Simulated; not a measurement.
# Scatterers in a Cd chain started as a zigzag

Aim: how strongly do single defects scatter electrons in this chain?

Calculated with an electronic-structure code; DFT PBE, plane waves, PAW; relaxation of a chain's period, in the first sound run; inputs show where later runs differ.

Most raw output is cut from this account.

## Step 1: The starting structure

The cell holds 2 atoms: 2 Cd. Its edges and angles: a = 9.000 Å, b = 7.500 Å, c = 4.831 Å, α = 90.0°, β = 90.0°, γ = 90.0°. Vacuum lies along a and b. The structure's axis is c.

## Step 2: Relaxing the period

Band widths follow the bond lengths, so the chain is relaxed first. The atoms and the third cell vector are free; the box across stays fixed as vacuum. Moments are seeded so that a magnetic state can form if it lies lower. A Fermi-Dirac smearing is set since the result may be a metal. The pressure printed is a third of the stress's trace over the whole box, vacuum included; only the stress along the axis is relaxed.

Input file input.yaml:

```yaml
crystal:
  lattice:
    - [9.0, 0.0, 0.0]
    - [0.0, 7.5, 0.0]
    - [0.0, 0.0, 4.8314892281]
  atoms:
    - { symbol: Cd, position: [0.428640322, 0.5, 0.0], spin: 0.5 }
    - { symbol: Cd, position: [0.571359678, 0.5, 0.5], spin: 0.5 }
magnetization:
  spin_polarized: true
kpoints:
  mp_grid: { grid: [1, 1, 17] }
scf:
  occupations: { method: fermi_dirac, width: 0.05 }
hamiltonian:
  xc: pbe
relax:
  cell: { fix: [a, b, alpha, beta, gamma] }
  max_steps: 60
```

On the command line:

```bash
> dft run input.yaml --threads 4 --pin off --max-ram 8192MiB --backend cpu --events-out ev --progress --plain --runs-dir out
```

It took 31 s on 4 threads of Arm Neoverse V2, shared host; peak memory 0.71 GiB.

Relaxation path:

```csv
step,energy less that of the first step (eV),largest force component (eV/Å),pressure (GPa),volume (Å³)
1,0.0000,0.6474,0.70,326.13
2,-0.1665,0.3134,0.31,334.63
3,-0.2324,0.1286,0.12,340.74
4,-0.2507,0.0430,-0.05,354.68
5,-0.2564,0.0066,0.00,357.85
6,-0.2578,0.0028,-0.02,364.08
7,-0.2564,0.0072,-0.07,378.02
8,-0.2583,0.0008,-0.03,368.45
9,-0.2582,0.0004,-0.04,371.55
10*,-0.2637,0.0006,-0.01,371.55
11,-0.2687,0.0026,-0.01,382.83
12,-0.2758,0.0101,-0.03,398.72
13,-0.2798,0.0098,-0.05,414.62
14,-0.2801,0.0061,-0.05,416.77
15*,-0.2832,0.0063,-0.04,416.77
```

Relaxation steps marked * repeat the geometry before them on a plane-wave basis chosen anew for their cell, so energy and pressure can jump there. Relaxation step 7 was tried and not accepted.

Forces are held to the 8 operations that the run works with; a distortion that breaks them can't arise in this run.

```
cell as run  before  after   change
      c (Å)   4.831  6.174  +27.8 %
```

The atoms that moved most (Å, along periodic axes as changes of fractional coordinates times the final cell, across vacuum about the mean position):

```csv
atom,dx,dy,dz,length
Cd1,0.205,0.000,0.000,0.205
Cd2,-0.205,0.000,0.000,0.205
```

The relaxed structure:

```xyz
2
Lattice="9.0000 0.0000 0.0000 0.0000 7.5000 0.0000 0.0000 0.0000 6.1744" Properties=species:S:1:pos:R:3
Cd    4.0625    3.7500    0.0000
Cd    4.9375    3.7500    3.0872
```

Numbers from this step:

| Property | Result |
| --- | --- |
| cell length along the wire | 6.174 Å |

The cell's length comes to 6.174 Å with no moment. That is +28 % against the start, more than a small adjustment.

## Step 3: Bands of the perfect wire

This step: DFT PBE, plane waves, PAW; channels and complex bands of a perfect chain.

At the relaxed period the Bloch states of the perfect chain are found at each energy: those that move forward count the open channels, and those that decay describe how a disturbance dies away inside the wire itself. An energy step of 0.035 eV is under the 0.039 eV that the program asks for its thermal average at 300 K.

Input file input.yaml:

```yaml
crystal:
  lattice:
    - [9.0, 0.0, 0.0]
    - [0.0, 7.5, 0.0]
    - [0.0, 0.0, 6.1743859758]
  atoms:
    - { symbol: Cd, position: [0.451387441, 0.5, 0.0] }
    - { symbol: Cd, position: [0.548612559, 0.5, 0.5] }
kpoints:
  mp_grid: { grid: [1, 1, 13] }
scf:
  occupations: { method: fermi_dirac, width: 0.05 }
hamiltonian:
  xc: pbe
output:
  transmission:
    e_range: [-2, 2]
    de: 0.035
    kmesh: [1, 1]
    reduced_basis: true
    leads: [[0, 0]]
```

Elapsed: 43 s, on 4 threads; peak memory 0.7 GiB; 2.5 min of CPU time.

Numbers from this step:

| Item | Value |
| --- | --- |
| channels at the energy nearest the Fermi level, one spin | 0 |
| conductance of the lead as this run defines it | 1.97e-11 G₀ |
| slowest decay in the lead at the energy nearest the Fermi level | 0.1133 Å⁻¹ |
| band gap | 1.316 eV |

Open channels of the lead, one spin against energy, zero at the Fermi level:

energy (eV), open channels of the lead, one spin and a bar:
```
   -2.000       1.00 ##########
   -1.790       1.00 ##########
   -1.615       1.00 ##########
   -1.405       1.00 ##########
   -1.195       1.00 ##########
   -0.985       1.00 ##########
   -0.810       1.00 ##########
   -0.600       0.00 
   -0.390       0.00 
   -0.215       0.00 
   -0.005       0.00 
    0.205       0.00 
    0.415       0.00 
    0.590       0.00 
    0.800       1.00 ##########
    1.010       1.00 ##########
    1.185       2.00 ####################
    1.395       2.00 ####################
    1.605       3.00 ##############################
    1.815       3.00 ##############################
```

The slowest values at each energy, most degenerate partners merged, listed up to 1.5 1/Å. Im kz of the slowest decaying states against energy, zero at the Fermi level:

| energy (eV) | decay 1 (Å⁻¹) | decay 2 (Å⁻¹) | decay 3 (Å⁻¹) | decay 4 (Å⁻¹) |
| --- | --- | --- | --- | --- |
| -2.000 | 0.787 | 0.799 | 1.10 | 1.23 |
| -1.790 | 0.756 | 0.777 | 1.08 | 1.20 |
| -1.615 | 0.729 | 0.757 | 1.05 | 1.18 |
| -1.405 | 0.696 | 0.731 | 1.02 | 1.16 |
| -1.195 | 0.661 | 0.704 | 0.994 | 1.13 |
| -0.985 | 0.624 | 0.675 | 0.964 | 1.11 |
| -0.810 | 0.591 | 0.649 | 0.938 | 1.09 |
| -0.600 | 0.0372 | 0.549 | 0.616 | 0.906 |
| -0.390 | 0.0824 | 0.503 | 0.580 | 0.873 |
| -0.215 | 0.101 | 0.460 | 0.547 | 0.845 |
| -0.005 | 0.113 | 0.404 | 0.505 | 0.810 |
| 0.205 | 0.119 | 0.337 | 0.458 | 0.773 |
| 0.415 | 0.119 | 0.252 | 0.404 | 0.735 |
| 0.590 | 0.109 | 0.152 | 0.352 | 0.701 |
| 0.800 | 0.113 | 0.276 | 0.659 | 0.862 |
| 1.010 | 0.0984 | 0.166 | 0.614 | 0.828 |
| 1.185 | 0.0812 | 0.573 | 0.799 | 1.01 |
| 1.395 | 0.0458 | 0.521 | 0.762 | 0.979 |
| 1.605 | 0.462 | 0.724 | 0.950 | 0.981 |
| 1.815 | 0.395 | 0.684 | 0.920 | 0.951 |

By hand: a barrier of this wire, of length L, would pass T ∝ exp(−2κL) at this energy; with κ = 0.113 Å⁻¹ one decade takes ln 10 / (2κ) = 10.2 Å.

At the computed energy nearest the Fermi level there are 0 channels a spin, and the thermal average gives 2.0e-11 G₀; the gap is 1.32 eV.

## Step 4: Relaxing the junction

This step: DFT PBE, plane waves, PAW; relaxation of a junction in a chain, ends held.

System of this step: Cd chain started as a zigzag, one Cd replaced by Ti. The cell holds 14 atoms: 13 Cd and 1 Ti. Cell: a = 9.000 Å, b = 7.500 Å, c = 43.221 Å, α = 90.0°, β = 90.0°, γ = 90.0°. Regions: held atoms, 12 atoms (12 Cd); free atoms, 2 atoms (1 Ti and 1 Cd). Vacuum lies along a and b. The structure's axis is c.

2 atoms at the defect are free to relax, while 12 stay where the perfect chain has them, so that the ends still repeat as a lead.

Input file input.yaml:

```yaml
crystal:
  lattice:
    - [9.0, 0.0, 0.0]
    - [0.0, 7.5, 0.0]
    - [0.0, 0.0, 43.2207018304]
  atoms:
    - { symbol: Cd, position: [0.451387441, 0.5, 0.0] }
    - { symbol: Cd, position: [0.548612559, 0.5, 0.071428571] }
    - { symbol: Cd, position: [0.451387441, 0.5, 0.142857143] }
    - { symbol: Cd, position: [0.548612559, 0.5, 0.214285714] }
    - { symbol: Cd, position: [0.451387441, 0.5, 0.285714286] }
    - { symbol: Cd, position: [0.548612559, 0.5, 0.357142857] }
    - { symbol: Ti, position: [0.451387441, 0.5, 0.428571429], spin: 2.0 }
    - { symbol: Cd, position: [0.548612559, 0.5, 0.5] }
    - { symbol: Cd, position: [0.451387441, 0.5, 0.571428571] }
    - { symbol: Cd, position: [0.548612559, 0.5, 0.642857143] }
    - { symbol: Cd, position: [0.451387441, 0.5, 0.714285714] }
    - { symbol: Cd, position: [0.548612559, 0.5, 0.785714286] }
    - { symbol: Cd, position: [0.451387441, 0.5, 0.857142857] }
    - { symbol: Cd, position: [0.548612559, 0.5, 0.928571429] }
magnetization:
  spin_polarized: true
kpoints:
  mp_grid: { grid: [1, 1, 2] }
scf:
  occupations: { method: fermi_dirac, width: 0.05 }
hamiltonian:
  xc: pbe
relax:
  constraints: [{ sites: [0, 1, 2, 3, 4, 5, 8, 9, 10, 11, 12, 13] }]
  f_tol: 0.03
  max_steps: 40
```

The job ended after 5 min (4 threads; peak memory 6.6 GiB; 19 min of CPU time).

The steps of the relaxation:

| step | energy less that of the first step (eV) | largest force component (eV/Å) |
| --- | --- | --- |
| 1 | 0.0000 | 0.2785 |
| 2 | -0.0638 | 0.2246 |
| 3 | -0.1332 | 0.1417 |
| 4 | -0.1668 | 0.0644 |
| 5 | -0.1774 | 0.0157 |
| 6 | -0.1779 | 0.0060 |

The atoms that moved most (Å):

```
atom      dx     dy      dz  length
 Ti7   0.708  0.000  -0.094   0.714
 Cd8  -0.544  0.000  -0.199   0.579
```

The relaxed structure:

```cif
data_structure
_symmetry_space_group_name_H-M 'P 1'
_symmetry_Int_Tables_number 1
_cell_length_a 9.0000
_cell_length_b 7.5000
_cell_length_c 43.2207
_cell_angle_alpha 90.000
_cell_angle_beta 90.000
_cell_angle_gamma 90.000
_cell_volume 2917.40
loop_
_atom_site_label
_atom_site_type_symbol
_atom_site_fract_x
_atom_site_fract_y
_atom_site_fract_z
_atom_site_occupancy
Cd1 Cd 0.45139 0.50000 0.00000 1
Cd2 Cd 0.54861 0.50000 0.07143 1
Cd3 Cd 0.45139 0.50000 0.14286 1
Cd4 Cd 0.54861 0.50000 0.21429 1
Cd5 Cd 0.45139 0.50000 0.28571 1
Cd6 Cd 0.54861 0.50000 0.35714 1
Ti7 Ti 0.53003 0.50000 0.42639 1
Cd8 Cd 0.48817 0.50000 0.49540 1
Cd9 Cd 0.45139 0.50000 0.57143 1
Cd10 Cd 0.54861 0.50000 0.64286 1
Cd11 Cd 0.45139 0.50000 0.71429 1
Cd12 Cd 0.54861 0.50000 0.78571 1
Cd13 Cd 0.45139 0.50000 0.85714 1
Cd14 Cd 0.54861 0.50000 0.92857 1
```

This step gave:

```yaml
energy_at_zero_smearing: -109795.1155 eV
total_moment: 3.847 μB
absolute_moment: 3.932 μB
```

Site moment by atom:

```
atom  site moment (μB)
 Cd1              0.00
 Cd2              0.00
 Cd3              0.01
 Cd4              0.01
 Cd5              0.02
 Cd6              0.05
 Ti7              2.28
 Cd8              0.05
 Cd9              0.02
Cd10              0.01
Cd11              0.01
Cd12              0.00
Cd13              0.00
Cd14              0.00
```

The largest force component on a free atom ends at 0.006 eV/Å, under the limit of 0.03. Ti ends nearest to Cd at 3.00 Å and Cd at 3.01 Å; its sphere holds +2.28 μB. 1 atom of the wire itself, hydrogen apart, moved by over 0.45 Å, up to 0.58 Å.

## Step 5: Transmission between the leads

This step: DFT PBE, plane waves, PAW; transmission of a junction in a chain.

The cell is now read as a scatterer between two semi-infinite leads, named by two sites one period apart. The scattering states in its self-consistent potential are matched to the leads' states at each energy. One point across is taken, as for a wire in vacuum.

Input file input.yaml:

```yaml
crystal:
  lattice:
    - [9.0, 0.0, 0.0]
    - [0.0, 7.5, 0.0]
    - [0.0, 0.0, 43.2207018304]
  atoms:
    - { symbol: Cd, position: [0.451387441, 0.5, 1.0e-10] }
    - { symbol: Cd, position: [0.548612559, 0.5, 0.0714285711] }
    - { symbol: Cd, position: [0.451387441, 0.5, 0.1428571431] }
    - { symbol: Cd, position: [0.548612559, 0.5, 0.2142857141] }
    - { symbol: Cd, position: [0.451387441, 0.5, 0.2857142861] }
    - { symbol: Cd, position: [0.548612559, 0.5, 0.3571428571], spin: 0.05 }
    - { symbol: Ti, position: [0.5300291877, 0.5, 0.4263933245], spin: 2.28 }
    - { symbol: Cd, position: [0.4881735029, 0.5, 0.4953959983], spin: 0.05 }
    - { symbol: Cd, position: [0.451387441, 0.5, 0.5714285711] }
    - { symbol: Cd, position: [0.548612559, 0.5, 0.6428571431] }
    - { symbol: Cd, position: [0.451387441, 0.5, 0.7142857141] }
    - { symbol: Cd, position: [0.548612559, 0.5, 0.7857142861] }
    - { symbol: Cd, position: [0.451387441, 0.5, 0.8571428571] }
    - { symbol: Cd, position: [0.548612559, 0.5, 0.9285714286] }
magnetization:
  spin_polarized: true
kpoints:
  mp_grid: { grid: [1, 1, 3] }
scf:
  occupations: { method: fermi_dirac, width: 0.05 }
hamiltonian:
  xc: pbe
output:
  transmission:
    e_range: [-2, 2]
    de: 0.035
    kmesh: [1, 1]
    reduced_basis: true
    leads: [[12, 0]]
  dos: { projected: true, e_range: [-4, 3] }
  write_potential: true
  write_density: true
  volumetric_format: npy
```

Wall time 7.7 min (4 threads); peak memory 5.9 GiB; 27 min of CPU time.

This step gave:

- energy at zero smearing: -109795.1157 eV
- transmission at the energy nearest the Fermi level, spin up: 0
- transmission at the energy nearest the Fermi level, spin down: 0
- channels at the energy nearest the Fermi level, spin up: 0
- channels at the energy nearest the Fermi level, spin down: 0
- step of the lead's Hamiltonian: 5.4 meV
- slowest decay in the lead at the energy nearest the Fermi level: 0.1196 Å⁻¹
- conductance of the junction: 1.44e-8 G₀

The transmission by energy, zero at the Fermi level:

```csv
energy (eV),spin up,spin down
-2.000,0.406,0.231
-1.895,0.396,0.224
-1.790,0.384,0.216
-1.685,0.370,0.206
-1.615,0.359,0.199
-1.510,0.339,0.186
-1.405,0.314,0.170
-1.300,0.282,0.150
-1.195,0.240,0.125
-1.090,0.184,0.0924
-0.985,0.107,0.0513
-0.915,0.0363,0.0178
-0.810,0,0
-0.705,0,0
-0.600,0,0
-0.495,0,0
-0.390,0,0
-0.285,0,0
-0.215,0,0
-0.110,0,0
-0.005,0,0
0.100,0,0
0.205,0,0
0.310,0,0
0.415,0,0
0.485,0.362,0.538
0.590,0.498,0.983
0.625,0.572,0.999
0.695,0.775,0.920
0.800,0.956,0.671
0.905,1.45,0.373
1.010,1.23,0.108
1.115,1.01,0.0766
1.185,0.885,0.247
1.220,0.812,0.947
1.290,1.88,0.321
1.395,2.11,0.361
1.500,2.19,0.587
1.605,2.24,0.730
1.710,2.29,0.811
1.815,2.34,0.922
1.885,2.36,0.912
```

Table of open channels of the lead by energy, zero at the Fermi level:

| energy (eV) | spin up | spin down |
| --- | --- | --- |
| -2.00 | 1 | 1 |
| -1.90 | 1 | 1 |
| -1.79 | 1 | 1 |
| -1.69 | 1 | 1 |
| -1.58 | 1 | 1 |
| -1.48 | 1 | 1 |
| -1.37 | 1 | 1 |
| -1.23 | 1 | 1 |
| -1.12 | 1 | 1 |
| -1.02 | 1 | 1 |
| -0.92 | 1 | 1 |
| -0.81 | 0 | 0 |
| -0.70 | 0 | 0 |
| -0.60 | 0 | 0 |
| -0.49 | 0 | 0 |
| -0.39 | 0 | 0 |
| -0.28 | 0 | 0 |
| -0.18 | 0 | 0 |
| -0.07 | 0 | 0 |
| -0.01 | 0 | 0 |
| 0.07 | 0 | 0 |
| 0.17 | 0 | 0 |
| 0.28 | 0 | 0 |
| 0.38 | 0 | 0 |
| 0.48 | 1 | 1 |
| 0.59 | 1 | 1 |
| 0.69 | 1 | 1 |
| 0.80 | 1 | 1 |
| 0.91 | 2 | 2 |
| 1.01 | 2 | 2 |
| 1.11 | 2 | 2 |
| 1.22 | 2 | 2 |
| 1.36 | 3 | 3 |
| 1.47 | 3 | 3 |
| 1.57 | 3 | 3 |
| 1.68 | 3 | 3 |
| 1.78 | 3 | 3 |
| 1.89 | 3 | 3 |
| 1.99 | 3 | 3 |

Projected DOS an atom over height of the atomic layer and energy from the Fermi level. Layers: Cd Cd Cd Cd Cd Cd Ti Cd Cd Cd Cd Cd Cd Cd (hydrogen named only where alone); broadened by a Gaussian of 0.15 eV, since few k-points sample the long cell.

Ten even steps from '0' (0.00 states/eV) to '9' (6.54 states/eV), each cell a mean:
```
00000040000000
00000030000000
00000030000000
00000030000000
00000030000000
00000040000000
00000090000000
00000070000000
00000010000000
00000000000000
00000000000000
00000000000000
00000000000000
00000000000000
00000000000000
00000000000000
00000000000000
00000000000000
00000101000000
00010101010000
10100101101010
11101101100110
```
Columns: height of the atomic layer (Å) from 4.3e-9 to 40.1; rows upwards: energy from the Fermi level (eV) from -3.98 to 1.47.

The conductance is 1.4e-8 G₀, with 0 spin-up and 0 spin-down channels open in the lead. The lead's Hamiltonian steps by 5.4 meV, which the program lets pass, though it counts in the error estimate. The largest term of the program's error estimate is 100 %.

## Step 6: Transmission

This step: DFT PBE, plane waves, PAW; transmission of a junction in a chain; changed: output.transmission.de = 1.0, output.transmission.e_range = [-2, 2], scf.max_iter = 80.

The input of the transmission run (one Cd replaced by Ti) is made doubtful on purpose.

input.yaml: that of step 5 with these lines changed.

```diff
@@ -26,2 +26,3 @@
   occupations: { method: fermi_dirac, width: 0.05 }
+  max_iter: 80
 hamiltonian:
@@ -31,3 +32,3 @@
     e_range: [-2, 2]
-    de: 0.035
+    de: 1.0
     kmesh: [1, 1]
```

Elapsed: 2.9 min, on 4 threads; peak memory 5.6 GiB.

The run finished. A setting was moved off its sound value on purpose, so it serves as a test and not as the result.

The fault put into the input: an energy step too wide for a conductance (output.transmission.de = 1.0 and output.transmission.e_range = [-2, 2]).

The two runs compared:

```csv
quantity,this run,sound run,difference
slowest decay in the lead at the energy nearest the Fermi level (Å⁻¹),0.1197,0.1196,1.0e-4
```

## Step 7: What came out

| Property | Result |
| --- | --- |
| conductance of the perfect wire | 2.0e-11 G₀ |
| conductance, one Cd replaced by Ti | 1.4e-8 G₀ (one error term of 100 %, so a rough value at best) |

Summed over the computed window, 42 % of the lead's open channels pass the defect. The undoped leads have a gap, so the conductance at their level is exponentially small; the transmission in the bands is what a gate or doping would reach. Transport is coherent and elastic here: the atoms are frozen, so scattering by vibrations plays no part. In 1 junction run the lead taken from the cell conducts 5.4e-8 G₀ against 2.0e-11 G₀ for the perfect chain's own run, a sign of another magnetic state or a shifted level there. No search over magnetic orders was made; another may lie lower. One term of the program's error estimate for a conductance, of a junction or of the perfect wire, reaches 100 % in this session. The second SCF at the leads' temperature was given up in a run, so its level rests on the typed smearing.

[Logs are printed without paths, hosts, clocks, repeated set-up lines and the standing remarks that a program may print on its own settings, such as how far it seeks lower states.]

[Hosts, paths, dates, database ids (printed as entryN), source tags and the programs' standing remarks are cut or masked in the printed files.]
